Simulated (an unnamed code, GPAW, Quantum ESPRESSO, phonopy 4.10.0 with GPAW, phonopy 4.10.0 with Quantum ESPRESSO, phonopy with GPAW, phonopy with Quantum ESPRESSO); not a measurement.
## YAlS3 (Pm-3m): converging finite-displacement phonons

Wanted: convergence of finite-displacement phonons of YAlS3 (Pm-3m).

Calculated with Quantum ESPRESSO 7.5; DFT PBE, scalar-relativistic, plane waves, JTH PAW pseudopotentials (first level).

The structure was built from a prototype and need not be the compound's stable phase.

### 1. The structure

The structure is cubic, space group Pm-3m (No. 221). The conventional cell has a = 4.617 Å, b = 4.617 Å, c = 4.617 Å, α = 90.00°, β = 90.00°, γ = 90.00°. Nearest to Y lie 12 S at 3.26 Å. Nearest to Al lie 6 S at 2.31 Å. S has 2 Al at 2.31 Å and 4 Y at 3.26 Å nearest. Farther neighbours and most contacts between anions are not listed.

Coordinates:

```
Y Al S
1.0
     4.61720    0.00000    0.00000
     0.00000    4.61720    0.00000
     0.00000    0.00000    4.61720
Y Al S
1 1 3
Direct
  0.00000 0.00000 0.00000
  0.50000 0.50000 0.50000
  0.50000 0.50000 0.00000
  0.50000 0.00000 0.50000
  0.00000 0.50000 0.50000
```

### 2. A probe with smearing

A cheap run with smearing and empty bands tells whether the crystal has a gap, which sets the smearing width and the k meshes later on.

This step: DFT PBE, scalar-relativistic, plane waves, PAW; PAW set soft_1 (unnamed code).

Input file input.yaml:

```yaml
crystal:
  lattice:
    - [4.6172, 0.0, 0.0]
    - [0.0, 4.6172, 0.0]
    - [0.0, 0.0, 4.6172]
  atoms:
    - { symbol: "Y", position: [0.0, 0.0, 0.0] }
    - { symbol: Al, position: [0.5, 0.5, 0.5] }
    - { symbol: S, position: [0.5, 0.5, 0.0] }
    - { symbol: S, position: [0.5, 0.0, 0.5] }
    - { symbol: S, position: [0.0, 0.5, 0.5] }
kpoints:
  mp_grid: { grid: [4, 4, 4] }
hamiltonian:
  xc: pbe
  pseudopotentials: { kind: paw, paw: { folder: soft_1 } }
scf:
  occupations: { method: gaussian, width: 0.1 }
output:
  forces: true
  stress: true
  eigenvalues: true
```

On the command line:

```sh
$ dft run input.yaml --threads 4 --pin off --max-ram 9216MiB --backend cpu --events-out ev --progress --plain --runs-dir out
```

Numbers of over 12 decimals in the logs are rounded to 6 here.

Output:

```text
Engine: dft, aarch64-unknown-linux-gnu
Pseudopotentials: kind: paw
Pseudopotential: Y, paw, valence charge 11, recommended cutoff 420 eV (normal), soft_1/Y.paw
Pseudopotential: Al, paw, valence charge 3, recommended cutoff 420 eV (normal), soft_1/Al.paw
Pseudopotential: S, paw, valence charge 6, recommended cutoff 420 eV (normal), soft_1/S.paw
Functional definition: PBE
  parameter kappa = 0.804
  parameter beta = 0.066725
  exchange = pbe_x(kappa = kappa, mu = beta*pi^2/3)
  correlation = pbe_c(beta = beta)
Crystal: 5 atoms, lattice volume = 98.432 Å³
Basis set: ecut = 420 eV, 1935 PW (Γ), exchange–correlation on 64×64×64 points (8 copies of the dense FFT grid, shifted against one another)
Bands: 21, of which v1, the nominal top of the filled ones, is band 16 counted from 1 (15 counted from 0)
Symmetry: 48 space group operations
Space group: Pm-3m (ITA 221), of the structure as read, at distance tolerance 4.6e-5 Å
[...]
--- Forces (eV/Å), atoms counted from 1 ---
  atom   1  Y      0.00000000     0.00000000     0.00000000
  atom   2  Al     0.00000000     0.00000000     0.00000000
  atom   3  S      0.00000000     0.00000000     0.00000000
  atom   4  S      0.00000000    -0.00000000    -0.00000000
  atom   5  S      0.00000000    -0.00000000    -0.00000000
  max |Σ_I F_I| component: 1.45e-29 eV/Å
--- Stress (GPa, compression-positive) ---
        0.404890      -0.000000      -0.000000
        0.000000       0.404890      -0.000000
        0.000000      -0.000000       0.404890
  P = ⅓ Tr σ = 0.4049 GPa (4.049 kbar)
--- Band table (eV; the first three rows and the last of 10) ---
  k-point 0: bands = [... 12 lower, 7.1258, 7.7894, 7.7894, 7.7894, 8.0030, 9.4477, 9.4477, 9.8246, ... 1 higher]
  k-point 1: bands = [... 12 lower, 6.4934, 6.5069, 7.4259, 7.4259, 9.1942, 9.9659, 9.9835, 10.7202, ... 1 higher]
  k-point 2: bands = [... 12 lower, 5.9860, 5.9860, 7.1393, 7.1393, 10.1718, 10.4553, 11.6226, 11.7445, ... 1 higher]
  k-point 9: bands = [... 12 lower, 7.1004, 8.8021, 8.8021, 8.8021, 10.0251, 10.5650, 10.5650, 10.5650, ... 1 higher]
[key lines of the parts left out:]
SCF converged after 7 iterations
Free energy (F): -7097.822900 eV
Fermi energy:    8.832614 eV
```

Run time: 0.55 s. Hardware: 4 threads of Arm Neoverse V1, shared host; peak memory 0.34 GiB.

Numbers from this step:

```
pressure          : 0.4049 GPa
volume per atom   : 19.69 Å³
gap on the k-mesh : 0 eV
```

No gap opens on this mesh, so smearing is kept; the start stands at 0.40 GPa.

### 3. Relaxing the cell, Quantum ESPRESSO PBE

A level has its own equilibrium cell, which is sought here; levels that aren't relaxed below take the first one's cell. Plane waves with JTH PAW potentials: the basis doesn't move with the atoms and converges with the cutoff.

This step: DFT PBE, scalar-relativistic, plane waves, JTH PAW pseudopotentials (Quantum ESPRESSO 7.5).

Input file relax.py:

```python
import os
import numpy as np
from ase.io import read, write
from ase.calculators.espresso import Espresso, EspressoProfile
from ase.constraints import FixSymmetry
from ase.optimize import BFGS
from ase.filters import FrechetCellFilter

def calculator(label):
    return Espresso(profile=EspressoProfile(command='mpirun -n 4 pw.x -nk 4', pseudo_dir=os.path.abspath('pseudo')), directory=label,
                    pseudopotentials={'Y': 'Y.upf', 'Al': 'Al.upf', 'S': 'S.upf'}, kpts=(8, 8, 8),
                    input_data=dict(ecutwfc=54.0, ecutrho=270.0, occupations='smearing', smearing='fd', degauss=0.00735, conv_thr=1e-10,
                                    mixing_beta=0.7, electron_maxstep=200, tprnfor=True, tstress=True))

atoms = read('POSCAR')
atoms.set_constraint(FixSymmetry(atoms, symprec=1e-3))
atoms.calc = calculator('relax')
opt = BFGS(FrechetCellFilter(atoms), trajectory='relax.traj')
if not opt.run(fmax=0.002, steps=80):
    raise RuntimeError('relaxation not converged')
print('cell', atoms.cell.cellpar().round(4), 'volume per atom', round(atoms.get_volume() / len(atoms), 4))
```

Input file POSCAR:

```
Y  Al S 
 1.0000000000000000
     4.6172000000000004    0.0000000000000000    0.0000000000000000
     0.0000000000000000    4.6172000000000004    0.0000000000000000
     0.0000000000000000    0.0000000000000000    4.6172000000000004
 Y   Al  S  
   1   1   3
Direct
  0.0000000000000000  0.0000000000000000  0.0000000000000000
  0.5000000000000000  0.5000000000000000  0.5000000000000000
  0.5000000000000000  0.5000000000000000  0.0000000000000000
  0.5000000000000000  0.0000000000000000  0.5000000000000000
  0.0000000000000000  0.5000000000000000  0.5000000000000000
```

On the command line:

```sh
$ python relax.py
```

Output:

```text
[clock times left out]
Step          Energy          fmax
BFGS:    0    -7093.848721        0.051026
BFGS:    1    -7093.848833        0.046329
BFGS:    2    -7093.849330        0.000127
cell [ 4.6245  4.6245  4.6245 90.     90.     90.    ] volume per atom 19.7801
```

Relaxation path:

```csv
step,energy less that of the first step (eV),volume (Å³)
1,0.0000,98.43
2,-0.0001,98.47
3,-0.0006,98.90
```

```csv
"conventional cell, symmetrised",before,after,change
a (Å),4.617,4.625,+0.2 %
b (Å),4.617,4.625,+0.2 %
c (Å),4.617,4.625,+0.2 %
volume (Å³/atom),19.69,19.78,+0.5 %
```

The relaxed structure:

```
CELL_PARAMETERS angstrom
4.62452 0.00000 0.00000
0.00000 4.62452 0.00000
0.00000 0.00000 4.62452
ATOMIC_POSITIONS crystal
Y 0.00000 0.00000 0.00000
Al 0.50000 0.50000 0.50000
S 0.50000 0.50000 0.00000
S 0.50000 0.00000 0.50000
S 0.00000 0.50000 0.50000
```

Numbers from this step:

* volume per atom: 19.78 Å³

The cutoff is raised for this step, since the stress converges more slowly than the forces and a low one would shrink the cell.

### 4. Forces on displaced atoms, Quantum ESPRESSO PBE (own cell)

At the zone centre all cells move alike, so single atoms of the unit cell are moved, by 0.02 Å along the few directions that symmetry leaves unlike. A plane-wave run of another program serves as the yardstick of the series.

Input file forces.py:

```python
import os
import numpy as np
from ase.io import read, write
from ase.calculators.espresso import Espresso, EspressoProfile
from glob import glob

def calculator(label):
    return Espresso(profile=EspressoProfile(command='mpirun -n 4 pw.x -nk 4', pseudo_dir=os.path.abspath('pseudo')), directory=label,
                    pseudopotentials={'Y': 'Y.upf', 'Al': 'Al.upf', 'S': 'S.upf'}, kpts=(8, 8, 8),
                    input_data=dict(ecutwfc=40.0, ecutrho=200.0, occupations='smearing', smearing='fd', degauss=0.00735, conv_thr=1e-10,
                                    mixing_beta=0.7, electron_maxstep=200, tprnfor=True, tstress=False))

forces = []
for name in sorted(glob('POSCAR-*')):
    atoms = read(name, format='vasp')
    atoms.calc = calculator(name.replace('POSCAR', 'disp'))
    forces.append(atoms.get_forces())
    print(name, 'energy', round(atoms.get_potential_energy(), 6), 'eV  largest force', round(float(abs(forces[-1]).max()), 5), 'eV/A', flush=True)
np.save('forces.npy', np.array(forces))
```

Input file POSCAR:

```
Y  Al S 
 1.0000000000000000
     4.6245178999999998    0.0000000000000000    0.0000000000000000
     0.0000000000000000    4.6245178999999998    0.0000000000000000
     0.0000000000000000    0.0000000000000000    4.6245178999999998
 Y   Al  S  
   1   1   3
Direct
  0.0000000000000000  0.0000000000000000  0.0000000000000000
  0.5000000000000000  0.5000000000000000  0.5000000000000000
  0.5000000000000000  0.5000000000000000  0.0000000000000000
  0.5000000000000000  0.0000000000000000  0.5000000000000000
  0.0000000000000000  0.5000000000000000  0.5000000000000000
```

Input file displace.py:

```python
import phonopy
from phonopy.interface.calculator import read_crystal_structure, write_supercells_with_displacements

cell, info = read_crystal_structure('POSCAR', interface_mode='vasp')
ph = phonopy.Phonopy(cell, supercell_matrix=[1, 1, 1], primitive_matrix='P')
ph.generate_displacements(distance=0.02)
write_supercells_with_displacements('vasp', ph.supercell, ph.supercells_with_displacements)
ph.save('phonopy_disp.yaml')
print(len(ph.supercells_with_displacements), 'displaced supercells of', len(ph.supercell), 'atoms')
```

On the command line:

```sh
$ python displace.py
$ python forces.py
```

Output:

```text
POSCAR-001 energy -7093.83682 eV  largest force 0.06686 eV/A
POSCAR-002 energy -7093.834642 eV  largest force 0.18813 eV/A
POSCAR-003 energy -7093.834893 eV  largest force 0.20416 eV/A
```

The largest force components lie between 0.067 and 0.20 eV/Å. The forces are taken at 40 Ry, well under the cutoff of the relaxation, so they carry a larger basis error.

### 5. Force constants by phonopy, Quantum ESPRESSO PBE (own cell)

Forces over shifts give the constants, symmetry fills in the rest, and the drift of the forces is removed so that the acoustic modes vanish at Γ.

Input file phonons.py:

```python
import numpy as np
import phonopy

ph = phonopy.load('phonopy_disp.yaml', produce_fc=False, is_nac=False)
f = np.load('forces.npy')
ph.forces = f - f.mean(axis=1, keepdims=True)
ph.produce_force_constants()
ph.symmetrize_force_constants()
ph.run_qpoints([[0, 0, 0]])
print('THz', np.round(ph.qpoints.frequencies[0], 3))
ph.set_irreps([0, 0, 0], degeneracy_tolerance=0.05)
ph.show_irreps()
```

On the command line:

```sh
$ python phonons.py
```

Output:

```text
THz [-4.825 -4.825 -4.825 -4.747 -4.747 -4.747 -0.     0.     0.     3.392
  3.392  3.392 13.217 13.217 13.217]

-------------------------------
  Irreducible representations
-------------------------------
q-point: [0. 0. 0.]
Point group: m-3m
Point group at q-point: m-3m

Original rotation matrices:

     1         2         3         4         5         6
 --------  --------  --------  --------  --------  --------
  1  0  0  -1  0  0   0 -1  0   0  1  0  -1  0  0   1  0  0
  0  1  0   0 -1  0   1  0  0  -1  0  0   0 -1  0   0  1  0
  0  0  1   0  0 -1   0  0  1   0  0 -1   0  0  1   0  0 -1

     7         8         9        10        11        12
 --------  --------  --------  --------  --------  --------
  0  1  0   0 -1  0   1  0  0  -1  0  0   0 -1  0   0  1  0
 -1  0  0   1  0  0   0 -1  0   0  1  0  -1  0  0   1  0  0
  0  0  1   0  0 -1   0  0 -1   0  0  1   0  0 -1   0  0  1

    13        14        15        16        17        18
 --------  --------  --------  --------  --------  --------
 -1  0  0   1  0  0   0  1  0   0 -1  0   0  0  1   0  0 -1
  0  1  0   0 -1  0   1  0  0  -1  0  0   1  0  0  -1  0  0
  0  0 -1   0  0  1   0  0 -1   0  0  1   0  1  0   0 -1  0

    19        20        21        22        23        24
 --------  --------  --------  --------  --------  --------
  0  0  1   0  0 -1   0  0  1   0  0 -1   0  0  1   0  0 -1
  0 -1  0   0  1  0  -1  0  0   1  0  0   0  1  0   0 -1  0
  1  0  0  -1  0  0   0 -1  0   0  1  0  -1  0  0   1  0  0

    25        26        27        28        29        30
 --------  --------  --------  --------  --------  --------
  0  0 -1   0  0  1   0  0 -1   0  0  1   0  0 -1   0  0  1
  1  0  0  -1  0  0   0 -1  0   0  1  0  -1  0  0   1  0  0
  0 -1  0   0  1  0  -1  0  0   1  0  0   0  1  0   0 -1  0

    31        32        33        34        35        36
 --------  --------  --------  --------  --------  --------
  0  0 -1   0  0  1   0  1  0   0 -1  0   1  0  0  -1  0  0
[...]
37        38        39        40        41        42
 --------  --------  --------  --------  --------  --------
[...]
43        44        45        46        47        48
 --------  --------  --------  --------  --------  --------
[...]
Transformation matrix:

 1.000  0.000  0.000
 0.000  1.000  0.000
 0.000  0.000  1.000

Rotation matrices after transformation matrix:

     E         i        C4        S4       C4^2       sgh
 --------  --------  --------  --------  --------  --------
[...]
C4        S4       C4^2       sgh       C2        sgd
 --------  --------  --------  --------  --------  --------
[...]
C4^2       sgh       C2        sgd       C3        S6
 --------  --------  --------  --------  --------  --------
[...]
C2        sgd       C3        S6        C4        S4
 --------  --------  --------  --------  --------  --------
[...]
C3        S6        C2        sgd       C3        S6
 --------  --------  --------  --------  --------  --------
[...]
C4        S4        C3        S6        C4        S4
 --------  --------  --------  --------  --------  --------
[...]
0  1  0   0 -1  0   0  0  1   0  0 -1   0  0  1   0  0 -1
  1  0  0  -1  0  0   1  0  0  -1  0  0   0 -1  0   0  1  0

    C3        S6        C2        sgd       C3        S6
 --------  --------  --------  --------  --------  --------
  0 -1  0   0  1  0  -1  0  0   1  0  0   0 -1  0   0  1  0
  0  0  1   0  0 -1   0  0  1   0  0 -1   0  0 -1   0  0  1
 -1  0  0   1  0  0   0  1  0   0 -1  0   1  0  0  -1  0  0

    C2        sgd       C3        S6        C4        S4
 --------  --------  --------  --------  --------  --------
 -1  0  0   1  0  0   0  1  0   0 -1  0   1  0  0  -1  0  0
  0  0 -1   0  0  1   0  0 -1   0  0  1   0  0 -1   0  0  1
  0 -1  0   0  1  0  -1  0  0   1  0  0   0  1  0   0 -1  0

Character table:

  1 (  -4.825): T2u
    ( 3,   0.0) ( 3, 180.0) ( 1, 180.0) ( 1,   0.0) ( 1, 180.0) ( 1,   0.0)
    ( 1, 180.0) ( 1,   0.0) ( 1, 180.0) ( 1,   0.0) ( 1,   0.0) ( 1, 180.0)
    ( 1, 180.0) ( 1,   0.0) ( 1,   0.0) ( 1, 180.0) ( 0,   0.0) ( 0,   0.0)
    ( 1,   0.0) ( 1, 180.0) ( 0,   0.0) ( 0,   0.0) ( 1, 180.0) ( 1,   0.0)
    ( 0,   0.0) ( 0,   0.0) ( 1,   0.0) ( 1, 180.0) ( 0,   0.0) ( 0,   0.0)
    ( 1, 180.0) ( 1,   0.0) ( 0,   0.0) ( 0,   0.0) ( 1, 180.0) ( 1,   0.0)
    ( 0,   0.0) ( 0,   0.0) ( 1,   0.0) ( 1, 180.0) ( 0,   0.0) ( 0,   0.0)
    ( 1,   0.0) ( 1, 180.0) ( 0,   0.0) ( 0,   0.0) ( 1, 180.0) ( 1,   0.0)

  4 (  -4.747): T1u
    ( 3,   0.0) ( 3, 180.0) ( 1,   0.0) ( 1, 180.0) ( 1, 180.0) ( 1,   0.0)
    ( 1,   0.0) ( 1, 180.0) ( 1, 180.0) ( 1,   0.0) ( 1, 180.0) ( 1,   0.0)
    ( 1, 180.0) ( 1,   0.0) ( 1, 180.0) ( 1,   0.0) ( 0,   0.0) ( 0,   0.0)
    ( 1, 180.0) ( 1,   0.0) ( 0,   0.0) ( 0,   0.0) ( 1,   0.0) ( 1, 180.0)
    ( 0,   0.0) ( 0,   0.0) ( 1, 180.0) ( 1,   0.0) ( 0,   0.0) ( 0,   0.0)
    ( 1,   0.0) ( 1, 180.0) ( 0,   0.0) ( 0,   0.0) ( 1,   0.0) ( 1, 180.0)
    ( 0,   0.0) ( 0,   0.0) ( 1, 180.0) ( 1,   0.0) ( 0,   0.0) ( 0,   0.0)
    ( 1, 180.0) ( 1,   0.0) ( 0,   0.0) ( 0,   0.0) ( 1,   0.0) ( 1, 180.0)

  7 (  -0.000): T1u
[...]
10 (   3.392): T1u
[...]
13 (  13.217): T1u
    ( 3,   0.0) ( 3, 180.0) ( 1,   0.0) ( 1, 180.0) ( 1, 180.0) ( 1,   0.0)
    ( 1,   0.0) ( 1, 180.0) ( 1, 180.0) ( 1,   0.0) ( 1, 180.0) ( 1,   0.0)
    ( 1, 180.0) ( 1,   0.0) ( 1, 180.0) ( 1,   0.0) ( 0,   0.0) ( 0,   0.0)
    ( 1, 180.0) ( 1,   0.0) ( 0,   0.0) ( 0,   0.0) ( 1,   0.0) ( 1, 180.0)
    ( 0,   0.0) ( 0,   0.0) ( 1, 180.0) ( 1,   0.0) ( 0,   0.0) ( 0,   0.0)
    ( 1,   0.0) ( 1, 180.0) ( 0,   0.0) ( 0,   0.0) ( 1,   0.0) ( 1, 180.0)
    ( 0,   0.0) ( 0,   0.0) ( 1, 180.0) ( 1,   0.0) ( 0,   0.0) ( 0,   0.0)
    ( 1, 180.0) ( 1,   0.0) ( 0,   0.0) ( 0,   0.0) ( 1,   0.0) ( 1, 180.0)
```

Numbers from this step:

```yaml
highest_optical_zone_centre_mode_no_lo_to_term: 440.9 cm⁻¹
lowest_optical_zone_centre_mode: -160.9 cm⁻¹
```

No LO-TO term; unit eigenvectors of the mass-weighted matrix. Modes at Γ, with each element's share of the kinetic energy (negative means imaginary):

```csv
mode,frequency (cm⁻¹),symmetry,Y %,Al %,S %
1,-160.9,T2u,0,0,100
2,-160.9,T2u,0,0,100
3,-160.9,T2u,0,0,100
4,-158.3,T1u,47,0,53
5,-158.3,T1u,47,0,53
6,-158.3,T1u,47,0,53
7,0.0,T1u,42,13,45
8,0.0,T1u,42,13,45
9,0.0,T1u,42,13,45
10,113.1,T1u,11,52,37
11,113.1,T1u,11,52,37
12,113.1,T1u,11,52,37
13,440.9,T1u,0,36,64
14,440.9,T1u,0,36,64
15,440.9,T1u,0,36,64
```

Displacements in mode 1 (-160.9 cm⁻¹), the largest set to 1:
```
Y1   0.00  0.00  0.00
Al2  0.00  0.00  0.00
S3   1.00  0.00  0.00
S4  -1.00  0.00  0.00
S5   0.00  0.00  0.00
```

Displacements in mode 5 (-158.3 cm⁻¹), the largest set to 1:
```
Y1  -0.02 -0.06  0.81
Al2  0.00  0.00  0.02
S3   0.03  0.08 -0.26
S4   0.03  0.02 -1.00
S5   0.01  0.08 -1.00
```

The lowest optical mode at Γ is imaginary, 161i cm⁻¹.

### 6. Displaced cells, shift 0.02 Å

A small shift can drown in the noise of the forces and a large one picks up anharmonic terms, so the shift is scanned. Plane waves don't move with the atoms and converge with the cutoff; the PAW setups add fixed atomic parts.

This step: DFT PBE, scalar-relativistic, plane waves, GPAW PAW setups (GPAW 26.7.0).

Input file forces.py:

```python
import os
import numpy as np
from ase.io import read, write
from gpaw import GPAW, PW, FermiDirac
from glob import glob
from ase.parallel import parprint, world

def calculator(label):
    return GPAW(mode=PW(500), xc='PBE', kpts={'size': (8, 8, 8), 'gamma': True}, occupations=FermiDirac(0.1),
                convergence={'forces': 1e-4, 'density': 1e-7}, maxiter=200, txt=label + '.txt')

forces = []
for name in sorted(glob('POSCAR-*')):
    atoms = read(name, format='vasp')
    atoms.calc = calculator(name.replace('POSCAR', 'disp'))
    forces.append(atoms.get_forces())
    parprint(name, 'energy', round(atoms.get_potential_energy(), 6), 'eV  largest force', round(float(abs(forces[-1]).max()), 5), 'eV/A', flush=True)
if world.rank == 0:
    np.save('forces.npy', np.array(forces))
```

POSCAR is that of step 4.

displace.py is that of step 4.

On the command line:

```sh
$ python displace.py
$ mpirun -n 4 gpaw python forces.py
```

Output:

```text
POSCAR-001 energy -26.12771 eV  largest force 0.06827 eV/A
POSCAR-002 energy -26.125509 eV  largest force 0.19029 eV/A
POSCAR-003 energy -26.125787 eV  largest force 0.20499 eV/A
```

The largest force components lie between 0.068 and 0.20 eV/Å.

### 7. From forces to phonons, shift 0.02 Å

phonons.py is that of step 5.

On the command line:

```sh
$ python phonons.py
```

Output:

```text
THz [-4.901 -4.901 -4.901 -4.811 -4.811 -4.811 -0.     0.     0.     3.346
  3.346  3.346 13.268 13.268 13.268]

-------------------------------
  Irreducible representations
-------------------------------
q-point: [0. 0. 0.]
Point group: m-3m
Point group at q-point: m-3m

Original rotation matrices:

     1         2         3         4         5         6
 --------  --------  --------  --------  --------  --------
  1  0  0  -1  0  0   0 -1  0   0  1  0  -1  0  0   1  0  0
  0  1  0   0 -1  0   1  0  0  -1  0  0   0 -1  0   0  1  0
  0  0  1   0  0 -1   0  0  1   0  0 -1   0  0  1   0  0 -1

     7         8         9        10        11        12
 --------  --------  --------  --------  --------  --------
[...]
13        14        15        16        17        18
 --------  --------  --------  --------  --------  --------
[...]
37        38        39        40        41        42
[...]
43        44        45        46        47        48
[...]
Transformation matrix:

 1.000  0.000  0.000
 0.000  1.000  0.000
[...]
C2        sgd       C3        S6        C4        S4
[...]
C3        S6        C2        sgd       C3        S6
[...]
C4        S4        C3        S6        C4        S4
[...]
C3        S6        C2        sgd       C3        S6
 --------  --------  --------  --------  --------  --------
[...]
C2        sgd       C3        S6        C4        S4
 --------  --------  --------  --------  --------  --------
[...]
0  0 -1   0  0  1   0  0 -1   0  0  1   0  0 -1   0  0  1
  0 -1  0   0  1  0  -1  0  0   1  0  0   0  1  0   0 -1  0

Character table:

  1 (  -4.901): T2u
    ( 3,   0.0) ( 3, 180.0) ( 1, 180.0) ( 1,   0.0) ( 1, 180.0) ( 1,   0.0)
    ( 1, 180.0) ( 1,   0.0) ( 1, 180.0) ( 1,   0.0) ( 1,   0.0) ( 1, 180.0)
    ( 1, 180.0) ( 1,   0.0) ( 1,   0.0) ( 1, 180.0) ( 0,   0.0) ( 0,   0.0)
[...]
4 (  -4.811): T1u
[...]
7 (  -0.000): T1u
[...]
10 (   3.346): T1u
[...]
13 (  13.268): T1u
[...]
( 0,   0.0) ( 0,   0.0) ( 1, 180.0) ( 1,   0.0) ( 0,   0.0) ( 0,   0.0)
    ( 1, 180.0) ( 1,   0.0) ( 0,   0.0) ( 0,   0.0) ( 1,   0.0) ( 1, 180.0)
```

The highest optical mode goes from 440.9 cm⁻¹ in the first run to 442.6 cm⁻¹ in the same cell.

(Part 1 of 3 ends here.)

[Host names and launcher messages were left out of these logs when they were recorded.]

[Logs are printed without paths, hosts, clocks, repeated set-up lines and the standing remarks that a program may print on its own settings, such as how far it seeks lower states.]

[Hosts, paths, dates, database ids (printed as entryN), source tags and the programs' standing remarks are cut or masked in the printed files.]
